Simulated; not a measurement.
# The potential step between two gates: 1T-HfSSe bilayer, AA

Two oppositely charged gates put a neutral stack in a displacement field D. The voltage between them is D/ε₀ times an electrical distance, shorter than the real one because the stack screens.

**Method.** Plane waves with PAW datasets (the program's set soft_2), PBE-D3(BJ); isolated slab, charged sheets 5 Å from the outer atoms behind model barriers, atoms held. Voltages count from the uncharged case.

| run | D/ε₀ (V/nm) | step in an electron's potential, upper less lower gate (eV) |
| --- | --- | --- |
| run 1 | −1.810 | −1.638 |
| run 2 | 0.000 | 0.000 |
| run 3 | 0.905 | 0.819 |
| run 4 | 1.810 | 1.637 |
| run 5 | 2.714 | 2.454 |
| run 6 | 3.619 | ? |

**Question.** What value belongs in the row marked “?”, and how far can the other rows tell?

A least-squares line through the 5 rows shown has slope 0.9045 and intercept −0.0003; no row lies more than 0.001 eV off it. The size of the slope, 0.904 nm, is the electrical distance; the sheets are 1.900 nm apart, and screening reaches beyond the outer atoms. At 3.619 it gives 0.9045 × 3.619 + (−0.0003) = 3.273 eV, beyond the rows fitted. Rounding and scatter of the rows alone allow about ±0.001 eV there.

The run itself gives 3.271 eV: a miss of −0.002 eV, or 0.1 % of the value. Screening stays linear to within 1 % over this range.

Caveats: The gates are model sheets, not atoms. Spin-orbit coupling is left out, which changes the bands of elements this heavy.

Measured cost of this study's runs, whether or not they are used above (PBE-D3(BJ), HfSeS, 6 atoms, cutoff 420 eV), all on 4 threads of Arm Neoverse V1, shared host:

| run | k-mesh | runs | wall time |
| --- | --- | --- | --- |
| cell relaxation | 12×12×1 | 1 | 2.8 min |
| SCF, bands and DOS | 24×24×1 | 3 | 2.1 to 2.5 min each |
| SCF and bands | 24×24×1 | 3 | 2.2 to 2.5 min each |
